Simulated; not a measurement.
# Screened interactions in RbVF3 (Pm-3m)

Wanted: the parameters of a Hubbard-Kanamori model for RbVF3 (Pm-3m).

Calculated with an electronic-structure code; non-magnetic LDA, then constrained RPA, plane waves, PAW.

This is a report of a sequence of runs, with most program output left out.

## (1) Starting point

Symmetry: Pm-3m, No. 221, cubic system. The conventional cell has a = 4.182 Å, b = 4.182 Å, c = 4.182 Å, α = 90.00°, β = 90.00°, γ = 90.00°. Nearest to Rb lie 12 F at 2.96 Å. Nearest to V lie 6 F at 2.09 Å. Nearest to F lie 2 V at 2.09 Å and 4 Rb at 2.96 Å. Farther neighbours and most contacts between anions are not listed.

The cell and positions come from the Crystallography Open Database and are kept as given unless a step says otherwise. The default PAW set here is soft_2. Its files were made with PBE.

## (2) LDA bands and orbital weights

This step: DFT, LDA, plane waves, PAW.

File input.yaml:

```yaml
crystal:
  lattice:
    - [0.0, 0.0, -4.182]
    - [0.0, -4.182, 0.0]
    - [-4.182, 0.0, 0.0]
  atoms:
    - { symbol: Rb, position: [0.0, 0.0, 0.0] }
    - { symbol: V, position: [0.5, 0.5, 0.5] }
    - { symbol: F, position: [0.5, 0.5, 0.0] }
    - { symbol: F, position: [0.0, 0.5, 0.5] }
    - { symbol: F, position: [0.5, 0.0, 0.5] }
kpoints:
  mp_grid: { grid: [8, 8, 8] }
  band_path:
    path:
      - [[0.0, 0.0, 0.0], [0.0, 0.5, 0.0], [0.5, 0.5, 0.0], [0.0, 0.0, 0.0], [0.5, 0.5, 0.5], [0.0, 0.5, 0.0]]
      - [[0.5, 0.5, 0.5], [0.5, 0.5, 0.0]]
    npoints: 10
hamiltonian:
  xc: lda
scf:
  occupations: { method: gaussian, width: 0.08 }
  n_extra_bands: 19
  max_iter: 150
output:
  eigenvalues: true
  forces: true
  stress: true
  fatbands: true
  write_density: true
  write_potential: true
  elf: true
  volumetric_format: npy
```

Run with:

```sh
$ dft run input.yaml --threads 4 --pin off --max-ram 9216MiB --backend cpu --events-out ev --progress --plain --runs-dir out
```

The job ended after 3.8 s (4 threads of Arm Neoverse V1, shared host; peak memory 0.42 GiB).

This step gave:

* pressure: -9.891 GPa

The electronic bands at the labelled points (eV, zero at the Fermi level):

| point | band 18 | band 19 | band 20 | band 21 | band 22 | band 23 | band 24 | band 25 |
| --- | --- | --- | --- | --- | --- | --- | --- | --- |
| Γ | -6.77 | -6.77 | -6.77 | -0.64 | -0.64 | -0.64 | 0.40 | 0.40 |
| halfway | -7.18 | -6.89 | -6.89 | -0.60 | -0.30 | -0.30 | 0.43 | 0.86 |
| X | -7.28 | -7.03 | -7.03 | -0.56 | 0.04 | 0.04 | 0.45 | 1.25 |
| halfway | -7.22 | -7.11 | -6.76 | -0.27 | 0.03 | 0.25 | 0.69 | 1.78 |
| M | -7.06 | -7.06 | -6.56 | 0.02 | 0.02 | 0.48 | 0.74 | 2.39 |
| halfway | -7.06 | -7.04 | -6.81 | -0.30 | -0.27 | -0.04 | 0.64 | 1.35 |
| Γ | -6.77 | -6.77 | -6.77 | -0.64 | -0.64 | -0.64 | 0.40 | 0.40 |
| halfway | -6.88 | -6.88 | -6.82 | -0.03 | -0.03 | -0.03 | 1.35 | 1.35 |
| R | -6.55 | -6.55 | -6.55 | 0.50 | 0.50 | 0.50 | 2.40 | 2.40 |
| halfway | -6.92 | -6.82 | -6.74 | -0.03 | 0.22 | 0.27 | 1.35 | 1.90 |
| X | -7.28 | -7.03 | -7.03 | -0.56 | 0.04 | 0.04 | 0.45 | 1.25 |
| jump to R | -6.55 | -6.55 | -6.55 | 0.50 | 0.50 | 0.50 | 2.40 | 2.40 |
| halfway | -6.79 | -6.79 | -6.56 | 0.24 | 0.24 | 0.49 | 1.55 | 2.39 |
| M | -7.06 | -7.06 | -6.56 | 0.02 | 0.02 | 0.48 | 0.74 | 2.39 |

Of the projections kept (V 3d, F 2p), the largest for each band there; the rest of the weight can lie on other orbitals:

| point | band 18 | band 19 | band 20 | band 21 | band 22 | band 23 | band 24 | band 25 |
| --- | --- | --- | --- | --- | --- | --- | --- | --- |
| Γ | F 2p 0.97 | F 2p 0.97 | F 2p 0.97 | V 3d 0.98 | V 3d 0.98 | V 3d 0.98 | V 3d 0.94 | V 3d 0.94 |
| X | F 2p 0.98 | F 2p 0.99 | F 2p 0.99 | V 3d 0.99 | V 3d 0.93 | V 3d 0.93 | V 3d 0.94 | V 3d 0.78 |
| M | F 2p 0.95 | F 2p 0.95 | F 2p 1.00 | V 3d 0.93 | V 3d 0.93 | V 3d 0.89 | V 3d 0.87 | V 3d 0.81 |
| Γ | F 2p 0.97 | F 2p 0.97 | F 2p 0.97 | V 3d 0.98 | V 3d 0.98 | V 3d 0.98 | V 3d 0.94 | V 3d 0.94 |
| R | F 2p 1.00 | F 2p 1.00 | F 2p 1.00 | V 3d 0.90 | V 3d 0.90 | V 3d 0.90 | V 3d 0.81 | V 3d 0.81 |
| X | F 2p 0.98 | F 2p 0.99 | F 2p 0.99 | V 3d 0.99 | V 3d 0.93 | V 3d 0.93 | V 3d 0.94 | V 3d 0.78 |

ELF in the ac plane at fractional y = 0.500, with atoms of V and F within 0.2 Å of it. It is the smooth field of the valence electrons, not physical close to the nuclei.

Ten even steps from '0' (0.00) to '9' (0.81), each cell a mean:
```
00027998995100
00015899983000
21001345420001
65200100110035
99611455531289
99821698851499
68931698850598
89831799950499
99621576641389
87311111110157
32001233210012
00003689862000
00027998995100
00038986996200
```
Columns run along a (4.2 Å), rows up along c (4.2 Å). Atoms in or near the plane, at fractional coordinates: V at (0.50, 0.50), F at (0.50, 0.00), F at (0.00, 0.50).

Valence density in the ac plane at fractional y = 0.500, with atoms of V and F within 0.2 Å of it. It is the smooth field of the valence electrons, not physical close to the nuclei.

Values in e/Å³, 14 rows by 14 columns, each cell a mean:
```
 0  0  0  0  0  2  7  9  5  1  0  0  0  0
 0  0  0  0  0  1  2  3  2  1  0  0  0  0
 0  0  0  0  0  0  1  1  0  0  0  0  0  0
 0  0  0  0  0  0  0  0  0  0  0  0  0  0
 2  1  0  0  0  1  2  3  2  1  0  0  1  1
 6  4  1  0  1  3  7  9  5  2  0  0  2  5
12  7  2  0  1  4 12 15  9  3  0  1  3  9
 9  5  1  0  1  3 10 12  7  2  0  1  2  7
 3  2  1  0  0  1  3  4  3  1  0  0  1  2
 1  0  0  0  0  0  1  1  1  0  0  0  0  0
 0  0  0  0  0  0  0  0  0  0  0  0  0  0
 0  0  0  0  0  1  1  2  1  0  0  0  0  0
 0  0  0  0  0  2  5  7  4  1  0  0  0  0
 0  0  0  0  1  3  9 12  6  2  0  0  0  0
```
Columns run along a (4.2 Å), rows up along c (4.2 Å). Atoms in or near the plane, at fractional coordinates: V at (0.50, 0.50), F at (0.50, 0.00), F at (0.00, 0.50).

## (3) Constrained RPA: V t2g, bands v2 to c1, 4×4×4 mesh, medium accuracy

Constrained RPA screens the interaction with every transition except those inside the target bands, which a later many-body model would treat itself.

This step: constrained RPA on LDA, plane waves, PAW.

input.yaml, the sections that differ from step 2:

```yaml
kpoints:
  mp_grid: { grid: [8, 8, 8] }
output:
  crpa:
    kmesh: [4, 4, 4]
    target_bands: [v2, c1]
    projections: [{ species: V, l: d, shell: 3, orbitals: [dxz, dyz, dxy] }]
  local_orbitals:
    kmesh: [8, 8, 8]
    orbitals: [{ species: V, l: d, shell: 3, orbitals: [dxz, dyz, dxy] }]
    window: { bands: [v2, c1] }
    seedname: lo
# crystal, hamiltonian, scf: as in step 2
```

Elapsed: 50 s, on 4 threads; peak memory 0.57 GiB.

This step gave:

- U: 6.475 eV
- U prime (inter-orbital): 5.466 eV
- J: 0.4737 eV
- bare V: 17.61 eV
- bare J: 0.6446 eV
- stated bound on U: 0.005127 eV
- U over bare V: 0.3676
- electrons in the window: 3.000
- head of the constrained inverse dielectric matrix: 0.3688
- least eigenvalue of the projection's overlap: 0.8921
- target functions: 3
- bands in the sums: 46
- r.m.s. miss of the model bands: 3.18e-5 eV
- width of the target bands: 1.147 eV
- weight of the projected orbitals in the window: 0.9347

On the V t2g shell, screening brings the on-site interaction from 17.6 eV down to U = 6.48 eV.

Kanamori averages over each shell's functions. Crpa shells, by row:

| site | element | shell | orbitals | U (eV) | U' (eV) | J (eV) | bare V (eV) | bare V' (eV) | bare J (eV) | bound on U (eV) |
| --- | --- | --- | --- | --- | --- | --- | --- | --- | --- | --- |
| 2 | V | 3D | 3 | 6.475 | 5.466 | 0.4737 | 17.61 | 16.32 | 0.6446 | 0.005127 |

Density-density elements U_iijj, eV. U matrix, by row:

| orbital | V2 dxz | V2 dyz | V2 dxy |
| --- | --- | --- | --- |
| V2 dxz | 6.475 | 5.466 | 5.466 |
| V2 dyz | 5.466 | 6.475 | 5.466 |
| V2 dxy | 5.466 | 5.466 | 6.475 |

Exchange elements U_ijji, eV. J matrix, by row:

| orbital | V2 dxz | V2 dyz | V2 dxy |
| --- | --- | --- | --- |
| V2 dxz | - | 0.474 | 0.474 |
| V2 dyz | 0.474 | - | 0.474 |
| V2 dxy | 0.474 | 0.474 | - |

Projected local orbitals of the target window. The electronic bands at the labelled points (eV, zero at the Fermi level; # counts the bands kept):

| point | #1 | #2 | #3 |
| --- | --- | --- | --- |
| Γ | -0.64 | -0.64 | -0.64 |
| halfway | -0.60 | -0.30 | -0.30 |
| X | -0.56 | 0.04 | 0.04 |
| halfway | -0.27 | 0.03 | 0.25 |
| M | 0.02 | 0.02 | 0.48 |
| halfway | -0.30 | -0.27 | -0.04 |
| Γ | -0.64 | -0.64 | -0.64 |
| halfway | -0.03 | -0.03 | -0.03 |
| R | 0.50 | 0.50 | 0.50 |
| halfway | -0.03 | 0.22 | 0.27 |
| X | -0.56 | 0.04 | 0.04 |
| jump to R | 0.50 | 0.50 | 0.50 |
| halfway | 0.24 | 0.24 | 0.49 |
| M | 0.02 | 0.02 | 0.48 |

The same for Kohn-Sham, solved directly:

| point | #1 | #2 | #3 |
| --- | --- | --- | --- |
| Γ | -0.64 | -0.64 | -0.64 |
| X | -0.56 | 0.04 | 0.04 |
| M | 0.02 | 0.02 | 0.48 |
| Γ | -0.64 | -0.64 | -0.64 |
| R | 0.50 | 0.50 | 0.50 |
| X | -0.56 | 0.04 | 0.04 |
| R | 0.50 | 0.50 | 0.50 |
| M | 0.02 | 0.02 | 0.48 |

Onsite levels, by row:

| orbital | level less Fermi level (eV) |
| --- | --- |
| V2 dxz | -0.0204 |
| V2 dyz | -0.0204 |
| V2 dxy | -0.0204 |

Largest distinct elements between sites. Hoppings, by row:

| from | to | cell | distance (Å) | t (eV) |
| --- | --- | --- | --- | --- |
| V2 dxz | V2 dxz | -1 0 0 | 4.182 | -0.1345 |
| V2 dxz | V2 dxz | 1 0 -1 | 5.914 | -0.011 |
| V2 dyz | V2 dyz | 0 0 1 | 4.182 | -0.0029 |
| V2 dxz | V2 dxz | -1 1 0 | 5.914 | -0.0025 |
| V2 dxz | V2 dxz | -2 0 0 | 8.364 | 0.0024 |
| V2 dxy | V2 dxy | 1 1 1 | 7.243 | -0.0024 |
| V2 dxz | V2 dxz | 2 0 -1 | 9.351 | -8.00e-4 |
| V2 dxy | V2 dxz | 1 -1 0 | 5.914 | -7.00e-4 |
| V2 dyz | V2 dxz | -2 -1 -1 | 10.24 | 4.00e-4 |
| V2 dxz | V2 dxz | 2 0 -2 | 11.83 | -3.00e-4 |
| V2 dxz | V2 dxz | 2 -1 0 | 9.351 | -3.00e-4 |
| V2 dxy | V2 dxy | -2 0 0 | 8.364 | -2.00e-4 |

## (4) Constrained RPA: V d, bands v2 to c3, 4×4×4 mesh, medium accuracy

input.yaml, the sections that differ from step 3:

```yaml
output:
  crpa:
    kmesh: [4, 4, 4]
    target_bands: [v2, c3]
    projections: [{ species: V, l: d, shell: 3 }]
  local_orbitals:
    kmesh: [8, 8, 8]
    orbitals: [{ species: V, l: d, shell: 3 }]
    window: { bands: [v2, c3] }
    seedname: lo
# crystal, kpoints, hamiltonian, scf: as in step 3
```

Wall time 73 s (4 threads); peak memory 0.61 GiB.

This step gave:

```yaml
u: 6.725 eV
u_prime_inter_orbital: 5.752 eV
j: 0.4857 eV
bare_v: 17.75 eV
bare_j: 0.6007 eV
stated_bound_on_u: 0.01067 eV
u_over_bare_v: 0.3788
electrons_in_the_window: 3.000
head_of_the_constrained_inverse_dielectric_matrix: 0.3962
least_eigenvalue_of_the_projection_s_overlap: 0.7810
target_functions: 5
bands_in_the_sums: 50
r_m_s_miss_of_the_model_bands: 3.30e-4 eV
width_of_the_target_bands: 3.039 eV
weight_of_the_projected_orbitals_in_the_window: 0.9031
```

On the V d shell, screening brings the on-site interaction from 17.8 eV down to U = 6.73 eV.

Kanamori averages over each shell's functions. Crpa shells, by row:

| site | element | shell | orbitals | U (eV) | U' (eV) | J (eV) | bare V (eV) | bare V' (eV) | bare J (eV) | bound on U (eV) |
| --- | --- | --- | --- | --- | --- | --- | --- | --- | --- | --- |
| 2 | V | 3D | 5 | 6.725 | 5.752 | 0.4857 | 17.75 | 16.53 | 0.6007 | 0.01067 |

Density-density elements U_iijj, eV. U matrix, by row:

| orbital | V2 dz2 | V2 dxz | V2 dyz | V2 dx2-y2 | V2 dxy |
| --- | --- | --- | --- | --- | --- |
| V2 dz2 | 6.744 | 5.932 | 5.932 | 5.568 | 5.563 |
| V2 dxz | 5.932 | 6.713 | 5.701 | 5.686 | 5.701 |
| V2 dyz | 5.932 | 5.701 | 6.713 | 5.686 | 5.701 |
| V2 dx2-y2 | 5.568 | 5.686 | 5.686 | 6.744 | 6.055 |
| V2 dxy | 5.563 | 5.701 | 5.701 | 6.055 | 6.713 |

Exchange elements U_ijji, eV. J matrix, by row:

| orbital | V2 dz2 | V2 dxz | V2 dyz | V2 dx2-y2 | V2 dxy |
| --- | --- | --- | --- | --- | --- |
| V2 dz2 | - | 0.389 | 0.389 | 0.588 | 0.583 |
| V2 dxz | 0.389 | - | 0.515 | 0.518 | 0.515 |
| V2 dyz | 0.389 | 0.515 | - | 0.518 | 0.515 |
| V2 dx2-y2 | 0.588 | 0.518 | 0.518 | - | 0.325 |
| V2 dxy | 0.583 | 0.515 | 0.515 | 0.325 | - |

Projected local orbitals of the target window. Electronic bands along the path, in eV, zero at the Fermi level; # counts the bands kept:

| point | #1 | #2 | #3 | #4 | #5 |
| --- | --- | --- | --- | --- | --- |
| Γ | -0.64 | -0.64 | -0.64 | 0.40 | 0.40 |
| halfway | -0.60 | -0.30 | -0.30 | 0.43 | 0.86 |
| X | -0.56 | 0.04 | 0.04 | 0.45 | 1.25 |
| halfway | -0.27 | 0.03 | 0.25 | 0.69 | 1.78 |
| M | 0.02 | 0.02 | 0.48 | 0.74 | 2.39 |
| halfway | -0.30 | -0.27 | -0.04 | 0.64 | 1.35 |
| Γ | -0.64 | -0.64 | -0.64 | 0.40 | 0.40 |
| halfway | -0.03 | -0.03 | -0.03 | 1.35 | 1.35 |
| R | 0.50 | 0.50 | 0.50 | 2.40 | 2.40 |
| halfway | -0.03 | 0.22 | 0.27 | 1.35 | 1.90 |
| X | -0.56 | 0.04 | 0.04 | 0.45 | 1.25 |
| jump to R | 0.50 | 0.50 | 0.50 | 2.40 | 2.40 |
| halfway | 0.24 | 0.24 | 0.49 | 1.55 | 2.39 |
| M | 0.02 | 0.02 | 0.48 | 0.74 | 2.39 |

The same for Kohn-Sham, solved directly:

| point | #1 | #2 | #3 | #4 | #5 |
| --- | --- | --- | --- | --- | --- |
| Γ | -0.64 | -0.64 | -0.64 | 0.40 | 0.40 |
| X | -0.56 | 0.04 | 0.04 | 0.45 | 1.25 |
| M | 0.02 | 0.02 | 0.48 | 0.74 | 2.39 |
| Γ | -0.64 | -0.64 | -0.64 | 0.40 | 0.40 |
| R | 0.50 | 0.50 | 0.50 | 2.40 | 2.40 |
| X | -0.56 | 0.04 | 0.04 | 0.45 | 1.25 |
| R | 0.50 | 0.50 | 0.50 | 2.40 | 2.40 |
| M | 0.02 | 0.02 | 0.48 | 0.74 | 2.39 |

Onsite levels, by row:

| orbital | level less Fermi level (eV) |
| --- | --- |
| V2 dz2 | 1.294 |
| V2 dxz | -0.0196 |
| V2 dyz | -0.0196 |
| V2 dx2-y2 | 1.294 |
| V2 dxy | -0.0196 |

Largest distinct elements between sites. Hoppings, by row:

| from | to | cell | distance (Å) | t (eV) |
| --- | --- | --- | --- | --- |
| V2 dz2 | V2 dz2 | -1 0 0 | 4.182 | -0.3182 |
| V2 dx2-y2 | V2 dx2-y2 | 0 0 1 | 4.182 | -0.241 |
| V2 dxz | V2 dxz | 1 0 0 | 4.182 | -0.1345 |
| V2 dz2 | V2 dx2-y2 | 0 1 0 | 4.182 | -0.1337 |
| V2 dz2 | V2 dz2 | 0 -1 0 | 4.182 | -0.0866 |
| V2 dx2-y2 | V2 dx2-y2 | 0 -1 1 | 5.914 | 0.0396 |
| V2 dz2 | V2 dz2 | 1 0 -1 | 5.914 | 0.0253 |
| V2 dz2 | V2 dz2 | 0 -1 1 | 5.914 | -0.0175 |
| V2 dz2 | V2 dz2 | 2 0 0 | 8.364 | -0.0158 |
| V2 dxy | V2 dz2 | 0 -1 -1 | 5.914 | -0.015 |
| V2 dx2-y2 | V2 dyz | 1 1 0 | 5.914 | -0.013 |
| V2 dx2-y2 | V2 dx2-y2 | 0 0 -2 | 8.364 | -0.0119 |

## (5) Constrained RPA: V t2g + anion p, bands v11 to c1, 4×4×4 mesh, medium accuracy

input.yaml, the sections that differ from step 4:

```yaml
output:
  crpa:
    kmesh: [4, 4, 4]
    target_bands: [v11, c1]
    projections:
      - { species: V, l: d, shell: 3, orbitals: [dxz, dyz, dxy] }
      - { species: F, l: p, shell: 2 }
  local_orbitals:
    kmesh: [8, 8, 8]
    orbitals:
      - { species: V, l: d, shell: 3, orbitals: [dxz, dyz, dxy] }
      - { species: F, l: p, shell: 2 }
    window: { bands: [v11, c1] }
    seedname: lo
# crystal, kpoints, hamiltonian, scf: as in step 4
```

Elapsed: 3.9 min, on 4 threads; peak memory 0.74 GiB; 15 min of CPU time.

Numbers from this step:

```yaml
u: 7.006 eV
u_prime_inter_orbital: 5.941 eV
j: 0.5018 eV
bare_v: 18.18 eV
bare_j: 0.6788 eV
stated_bound_on_u: 0.005918 eV
u_over_bare_v: 0.3853
electrons_in_the_window: 21.00
head_of_the_constrained_inverse_dielectric_matrix: 0.3799
least_eigenvalue_of_the_projection_s_overlap: 0.8077
target_functions: 12
bands_in_the_sums: 46
r_m_s_miss_of_the_model_bands: 1.02e-4 eV
width_of_the_target_bands: 10.15 eV
weight_of_the_projected_orbitals_in_the_window: 0.9683
```

On the V t2g shell, screening brings the on-site interaction from 18.2 eV down to U = 7.01 eV.

Kanamori averages over each shell's functions. Crpa shells, by row:

| site | element | shell | orbitals | U (eV) | U' (eV) | J (eV) | bare V (eV) | bare V' (eV) | bare J (eV) | bound on U (eV) |
| --- | --- | --- | --- | --- | --- | --- | --- | --- | --- | --- |
| 2 | V | 3D | 3 | 7.006 | 5.941 | 0.5018 | 18.18 | 16.84 | 0.6788 | 0.005918 |
| 3 | F | 2P | 3 | 9.124 | 7.412 | 0.8244 | 21.99 | 19.85 | 1.038 | 0.008441 |
| 4 | F | 2P | 3 | 9.124 | 7.412 | 0.8244 | 21.99 | 19.85 | 1.038 | 0.008441 |
| 5 | F | 2P | 3 | 9.124 | 7.412 | 0.8244 | 21.99 | 19.85 | 1.038 | 0.008441 |

Projected local orbitals of the target window. The electronic bands at the labelled points (eV, zero at the Fermi level; # counts the bands kept):

| point | #7 | #8 | #9 | #10 | #11 | #12 |
| --- | --- | --- | --- | --- | --- | --- |
| Γ | -6.77 | -6.77 | -6.77 | -0.64 | -0.64 | -0.64 |
| halfway | -7.18 | -6.89 | -6.89 | -0.60 | -0.30 | -0.30 |
| X | -7.28 | -7.03 | -7.03 | -0.56 | 0.04 | 0.04 |
| halfway | -7.22 | -7.11 | -6.76 | -0.27 | 0.03 | 0.25 |
| M | -7.06 | -7.06 | -6.56 | 0.02 | 0.02 | 0.48 |
| halfway | -7.06 | -7.04 | -6.81 | -0.30 | -0.27 | -0.04 |
| Γ | -6.77 | -6.77 | -6.77 | -0.64 | -0.64 | -0.64 |
| halfway | -6.88 | -6.88 | -6.82 | -0.03 | -0.03 | -0.03 |
| R | -6.55 | -6.55 | -6.55 | 0.50 | 0.50 | 0.50 |
| halfway | -6.92 | -6.82 | -6.74 | -0.03 | 0.22 | 0.27 |
| X | -7.28 | -7.03 | -7.03 | -0.56 | 0.04 | 0.04 |
| jump to R | -6.55 | -6.55 | -6.55 | 0.50 | 0.50 | 0.50 |
| halfway | -6.79 | -6.79 | -6.56 | 0.24 | 0.24 | 0.49 |
| M | -7.06 | -7.06 | -6.56 | 0.02 | 0.02 | 0.48 |

The same for Kohn-Sham, solved directly:

| point | #7 | #8 | #9 | #10 | #11 | #12 |
| --- | --- | --- | --- | --- | --- | --- |
| Γ | -6.77 | -6.77 | -6.77 | -0.64 | -0.64 | -0.64 |
| X | -7.28 | -7.03 | -7.03 | -0.56 | 0.04 | 0.04 |
| M | -7.06 | -7.06 | -6.56 | 0.02 | 0.02 | 0.48 |
| Γ | -6.77 | -6.77 | -6.77 | -0.64 | -0.64 | -0.64 |
| R | -6.55 | -6.55 | -6.55 | 0.50 | 0.50 | 0.50 |
| X | -7.28 | -7.03 | -7.03 | -0.56 | 0.04 | 0.04 |
| R | -6.55 | -6.55 | -6.55 | 0.50 | 0.50 | 0.50 |
| M | -7.06 | -7.06 | -6.56 | 0.02 | 0.02 | 0.48 |

[end of part 1 of 2]

[Paths, hosts, dates, memory and timing lines, banners, echoed tables and standing remarks are left out of the program output.]

[Logs are printed without paths, hosts, clocks, repeated set-up lines and the standing remarks that a program may print on its own settings, such as how far it seeks lower states.]

[Runs of the session that timed out or met a known fault of the program may be left out.]

[Hosts, paths, dates, database ids (printed as entryN), source tags and the programs' standing remarks are cut or masked in the printed files.]
